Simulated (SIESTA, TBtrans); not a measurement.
# 6 layers of MgO(001) between V(100) leads (relaxed at zero bias, lead layers held): electron transport, part 3 of 3

Aim: how much does the transmission of 6 layers of MgO(001) between V(100) leads (relaxed at zero bias, lead layers held) hang on the level of theory, and what does each level cost? The current runs along the third cell vector; the first and last atoms are layers of the leads.

SIESTA 5.4.2 and TBtrans 5.4.2; PBE, numerical atomic orbitals (DZP), PseudoDojo norm-conserving files converted to PSML; other levels are named step by step (the session's first sound run).

So far, conductance (G₀): step 5 (T(E) at 0 V, case PBE, DZP, periodic) 2.5e-6. Also open channels of the lead: step 5 2.54.

## Step 6: The junction at zero bias, case basis SZP

This step: PBE, numerical atomic orbitals (SZP), PseudoDojo norm-conserving files converted to PSML; periodic run of the junction (SIESTA 5.4.2).

Changed here: basis SZP. A smaller basis is cheaper as a rule and a larger one more complete; the conductance shows what that is worth. The electrode was run again at this level first.

The input, DEV.fdf:

```
SystemLabel DEV
NumberOfAtoms 28
NumberOfSpecies 3
%block ChemicalSpeciesLabel
  1 23 V
  2 8 O
  3 12 Mg
%endblock ChemicalSpeciesLabel
LatticeConstant 1.0 Ang
%block LatticeVectors
  2.990000 0.000000 0.000000
  0.000000 2.990000 0.000000
  0.000000 0.000000 37.325000
%endblock LatticeVectors
AtomicCoordinatesFormat Ang
%block AtomicCoordinatesAndAtomicSpecies
  0.000000 0.000000 0.747500 1
  1.495000 1.495000 2.242500 1
  0.000000 0.000000 3.737500 1
  1.495000 1.495000 5.232500 1
  0.000000 0.000000 6.727500 1
  1.495000 1.495000 8.222500 1
  0.000000 0.000000 9.791809 1
  1.495000 1.495000 11.113788 1
  1.495000 1.495000 13.324448 2
  -0.000000 -0.000000 13.290201 3
  -0.000000 -0.000000 15.479957 2
  1.495000 1.495000 15.491664 3
  1.495000 1.495000 17.608150 2
  -0.000000 -0.000000 17.607875 3
  -0.000000 -0.000000 19.716804 2
  1.495000 1.495000 19.717252 3
  1.495000 1.495000 21.844995 2
  0.000000 0.000000 21.833508 3
  -0.000000 0.000000 24.000459 2
  1.495000 1.495000 24.034809 3
  -0.000000 0.000000 26.211018 1
  1.495000 1.495000 27.533301 1
  0.000000 0.000000 29.102500 1
  1.495000 1.495000 30.597500 1
  0.000000 0.000000 32.092500 1
  1.495000 1.495000 33.587500 1
  0.000000 0.000000 35.082500 1
  1.495000 1.495000 36.577500 1
%endblock AtomicCoordinatesAndAtomicSpecies
XC.Functional GGA
XC.Authors PBE
PAO.BasisSize SZP
PAO.EnergyShift 0.01 Ry
PAO.SplitNorm 0.15
Mesh.Cutoff 300 Ry
ElectronicTemperature 300 K
Spin non-polarized
MaxSCFIterations 200
SCF.MustConverge true
SCF.DM.Tolerance 0.0001
SCF.H.Tolerance 0.001 eV
SCF.Mixer.Method Pulay
SCF.Mixer.Weight 0.05
SCF.Mixer.History 10
WriteMullikenPop 1
%block kgrid.MonkhorstPack
  10 0 0 0.0
  0 10 0 0.0
  0 0 2 0.0
%endblock kgrid.MonkhorstPack
%block TS.Elecs
  Left
  Right
%endblock TS.Elecs
%block TS.Elec.Left
  HS ELEC.TSHS
  DM-init bulk
  chemical-potential Left
  semi-inf-direction -A3
  electrode-position 1
  bulk true
  Eta 0.0001 eV
  Out-of-core true
  tbt.Out-of-core false
%endblock TS.Elec.Left
%block TS.Elec.Right
  HS ELEC.TSHS
  DM-init bulk
  chemical-potential Right
  semi-inf-direction +A3
  electrode-position end -1
  bulk true
  Eta 0.0001 eV
  Out-of-core true
  tbt.Out-of-core false
%endblock TS.Elec.Right
%block TS.ChemPots
  Left
  Right
%endblock TS.ChemPots
%block TS.ChemPot.Left
  mu V/2
  contour.eq
    begin
      C-Left
      T-Left
    end
%endblock TS.ChemPot.Left
%block TS.Contour.C-Left
  part circle
  from -100.0 eV + V/2 to -10 kT + V/2
  points 40
  method g-legendre
%endblock TS.Contour.C-Left
%block TS.Contour.T-Left
  part tail
  from prev to inf
  points 10
  method g-fermi
%endblock TS.Contour.T-Left
%block TS.ChemPot.Right
  mu -V/2
  contour.eq
    begin
      C-Right
      T-Right
    end
%endblock TS.ChemPot.Right
%block TS.Contour.C-Right
  part circle
  from -100.0 eV - V/2 to -10 kT - V/2
  points 40
  method g-legendre
%endblock TS.Contour.C-Right
%block TS.Contour.T-Right
  part tail
  from prev to inf
  points 10
  method g-fermi
%endblock TS.Contour.T-Right
TS.Elecs.Neglect.Principal true
TS.Contours.Eq.Pole 2.5 eV
%block TS.Contours.nEq
  neq
%endblock TS.Contours.nEq
%block TS.Contour.nEq.neq
  part line
  from -|V|/2 - 5 kT to |V|/2 + 5 kT
  delta 0.02 eV
  method mid-rule
%endblock TS.Contour.nEq.neq
Diag.ParallelOverK true
SaveElectrostaticPotential true
DM.UseSaveDM true
SolutionMethod diagon
TS.HS.Save true
```

Command:

```
OMP_NUM_THREADS=1 mpirun -n 4 siesta DEV.fdf > szp.scf0.out
```

The log of the run:

```text
[...]
initatomlists: Number of atoms, orbitals, and projectors:     28   310   414
siesta: k-grid: Number of k-points = 116
Attempting to read DM from file... Failed...
InitMesh: MESH = 32 x 32 x 400 = 409600
[...]
iscf     Eharris(eV)        E_KS(eV)     FreeEng(eV)     dDmax    Ef(eV) dHmax(eV)
[...]
scf:   35   -44522.108018   -44522.108020   -44522.168979  0.000008 -4.969211  0.002341
   scf:   36   -44522.108026   -44522.108023   -44522.168979  0.000029 -4.969254  0.001379
   scf:   37   -44522.108023   -44522.108023   -44522.168979  0.000016 -4.969257  0.001090
   scf:   38   -44522.108023   -44522.108023   -44522.168979  0.000011 -4.969291  0.000501
[...]
SCF Convergence by DM+H criterion
max |DM_out - DM_in|         :     0.0000111466
max |H_out - H_in|      (eV) :     0.0005011623
SCF cycle converged after 38 iterations
siesta:         Total =  -44522.108023
siesta:         Fermi =      -4.969291
Job completed
```

Run time: 3.1 min. Hardware: 4 MPI ranks of Arm Neoverse V1, shared host; peak memory 1 GiB.

This step gave:

```yaml
free_energy: -44522.1690 eV
fermi_energy: -4.969 eV
orbitals: 310
lead_step: 0.01455 eV
```

Counted from each run's Fermi level, the end layer's on-site energies lie 0.015 eV from those of the bulk electrode, a small step on average. The largest force on an atom between the electrode layers is 0.41 eV/Å.

## Step 7: T(E) at 0 V, case basis SZP

This step: PBE, numerical atomic orbitals (SZP), PseudoDojo norm-conserving files converted to PSML; Hamiltonian of the periodic cell between leads' self-energies (TBtrans 5.4.2).

The input, TBT.fdf:

```
TS.Voltage 0 eV
TBT.HS DEV.TSHS
%block TBT.k
  18 0 0 0.0
  0 18 0 0.0
  0 0 1 0.0
%endblock TBT.k
%block TBT.Contour.line
  from -1.02 eV to 1.02 eV
  delta 0.04 eV
  method mid-rule
%endblock TBT.Contour.line
TBT.T.Bulk true
TBT.DOS.Gf true
TBT.T.Eig 0
TBT.Elecs.Eta 0.0001 eV
%include DEV.fdf
```

Command:

```
OMP_NUM_THREADS=1 mpirun -n 4 tbtrans TBT.fdf > szp.tbt0.out
```

The log of the run:

```text
[set-up: chosen lines alone; mixer, timer, moment and ruler lines and repeats of a warning are left out throughout]
                           *  WELCOME TO TBtrans  *
reinit: Reading from file TBT.fdf
reinit: System Label: DEV
tbt: Number of transport k-points = 164
tbt: Electronic temperature (reference)             =  300.0000 K
tbt: No applied bias
tbt:           >> Electrodes <<
tbt: >> Left
tbt:   Chemical shift                               =    0.000000 eV
tbt:   Electronic temperature                       =  300.000000 K
[...]
tbt:   Chemical shift                               =    0.000000 eV
tbt:   Electronic temperature                       =  300.000000 K
tbt:   Electrode self-energy imaginary Eta          =  0.1000E-03 eV
ts:              >> TBtrans contour <<
 Left principal cell is perfect!
 Right principal cell is perfect!
Region (16): [A]-device
  [ 7 -- 22 ]
  [ 1 -- 6 ]
  [ 23 -- 28 ]
  [ 18 -- 22 ]
Region (4): [TRI] device region
tbt: [memory] sum of electrode and sparse: 7.477 MB
tbt: Estimated file size of DEV.TBT.nc: 9.997 MB
[...]
Currents (ensure entire Fermi function window):
Left -> Right, V [V] / I [A]:  0.00000     V /  0.00000     A
Left -> Right, V [V] / P [W]:  0.00000     V /  0.00000     W
```

Wall time 1.9 min (4 MPI ranks); peak memory 0.25 GiB.

Numbers from this step:

```yaml
transmission_at_the_fermi_level: 1.79e-5
open_channels_of_the_lead: 2.562
conductance: 9.48e-5 G₀
conductance_per_area: 8.22e10 S/m²
```

One spin. The transmission by energy, zero at the Fermi level:

```
energy (eV)  transmission
     -1.000        1.7e-4
     -0.920        5.1e-5
     -0.880        3.3e-5
     -0.800        4.3e-5
     -0.760       0.00239
     -0.720        3.5e-5
     -0.640        8.0e-6
     -0.600        1.5e-5
     -0.520        3.3e-6
     -0.440        3.5e-6
     -0.360        5.6e-6
     -0.320        1.0e-5
     -0.240        1.6e-5
     -0.160        6.3e-5
     -0.120        3.3e-5
     -0.040        6.0e-4
      0.000        1.8e-5
      0.040        1.9e-5
      0.120        1.1e-4
      0.160        7.7e-5
      0.240        3.9e-5
      0.320        4.0e-4
      0.360        1.2e-4
      0.440        4.7e-5
      0.520        4.0e-4
      0.560       0.00856
      0.600        2.3e-4
      0.640       0.00139
      0.680        0.0120
      0.720       0.00469
      0.800       0.00166
      0.880       0.00210
      0.920       0.00324
      1.000        0.0151
```

The conductance is 9.5e-5 G0, 38 times that of the case PBE, DZP, periodic. That is a thermal mean; T at the Fermi level itself gives 1.8e-5 G0, and T(E) is not smooth near it. One point of the energy grid, at -0.04 eV, carries about 88 % of the thermally weighted sum, so the grid doesn't resolve T(E) there and the value is uncertain. Per area that is a resistance of 12.2 Ω µm².

## Step 8: The ladder of levels

This step: transmission of one junction over levels of basis, functional and code, with cost (SIESTA post-processed).

The levels are set side by side. They share one geometry, unless a row names other leads, so they differ by the settings that each row names.

Times from shared hosts. Ladder, by row:

```
             level  program  T at E_F, sum over listed spins  conductance (G0)  r.m.s. of T(E) from the first row  core-minutes, all zero-bias steps
PBE, DZP, periodic  TBtrans                          1.05e-6           2.48e-6                                  0                               47.2
         basis SZP  TBtrans                          1.79e-5           9.48e-5                           0.003628                              21.23
```

1e-10 stands for smaller values and for energies where a level's lead has no channel. Transmission against energy, zero at the Fermi level:

```
energy (eV)  PBE, DZP, periodic  basis SZP
     -1.000              2.5e-6     1.7e-4
     -0.960              4.3e-6     5.1e-5
     -0.880              4.8e-6     3.3e-5
     -0.840              1.6e-6     8.6e-5
     -0.800              4.7e-6     4.3e-5
     -0.720              1.1e-6     3.5e-5
     -0.680              8.9e-7     9.2e-6
     -0.640              7.9e-7     8.0e-6
     -0.560              7.4e-7     1.1e-5
     -0.520              7.6e-7     3.3e-6
     -0.440              1.3e-6     3.5e-6
     -0.400              7.9e-7     4.6e-6
     -0.360              9.5e-7     5.6e-6
     -0.280              1.5e-6     1.5e-5
     -0.240              1.1e-6     1.6e-5
     -0.200              1.0e-6     6.0e-5
     -0.120              1.1e-6     3.3e-5
     -0.080              9.1e-7     4.9e-5
     -0.040              9.3e-7     6.0e-4
      0.000              1.0e-6     1.8e-5
      0.040              5.0e-6     1.9e-5
      0.080              2.8e-6     1.6e-5
      0.120              2.9e-6     1.1e-4
      0.200              6.2e-6     1.9e-5
      0.240              0.0115     3.9e-5
      0.280              2.1e-4     7.1e-5
      0.360              9.4e-5     1.2e-4
      0.400              4.1e-5     5.7e-5
      0.440              2.3e-6     4.7e-5
      0.520              5.5e-6     4.0e-4
      0.560              1.1e-5    0.00856
      0.640              5.9e-5    0.00139
      0.680              1.4e-4     0.0120
      0.720              3.9e-4    0.00469
      0.800             0.00549    0.00166
      0.840              0.0133    0.00157
      0.880             0.00980    0.00210
      0.960             0.00577    0.00593
      1.000             0.00635     0.0151
```

## Step 9: Results

| Item | Value |
| --- | --- |
| conductance, PBE, DZP, periodic | 2.5e-6 G₀ |
| conductance, basis SZP | 9.5e-5 G₀ |
| largest force component left on a free atom in the relaxation shown, at its settings | 0.1000 eV/Å |

The conductance is 2.5e-6 G0 by PBE, DZP, periodic and spans 2.5e-6 (PBE, DZP, periodic) to 9.5e-5 G0 (basis SZP) over the 2 levels of the ladder counted here; side tests aren't counted. So the choice decides the result. In the case PBE, DZP, periodic the junction passes 9.8e-5 % of what the lead's channels allow, which is tunnelling. A band edge or a sharp feature lies within a few thermal energies of the Fermi level, so the conductance differs from T(E_F), and it and the thermopower move with small shifts of the levels. Among rungs that give a conductance the cost spans 21 to 47 core-minutes on shared hosts, where costs within about 30 % count as alike and the number of cycles enters too; no other level comes within 10 % of the conductance by PBE, DZP, periodic. In the case basis SZP T(E) doesn't run one way near the Fermi level; it lies from 1.6e-5 to 6.0e-4 within 0.08 eV. The transverse mesh and the energy step were not refined, so the conductance is not shown to be converged. The barrier is strained to the lead's lattice, with one termination and registry; semilocal functionals give it too small a gap. Of the session's 8 records, 1 is not shown: repeated electrode runs and relaxations, cycles of the same form as earlier ones, some side tests of settings, or summaries that rest on unsound runs.

[Logs are printed without paths, hosts, clocks, repeated set-up lines and the standing remarks that a program may print on its own settings, such as how far it seeks lower states.]

[Hosts, paths, dates, database ids (printed as entryN), source tags and the programs' standing remarks are cut or masked in the printed files.]

[The hand estimate by Mott's formula is printed only where it lies within 25 % of the full integral.]
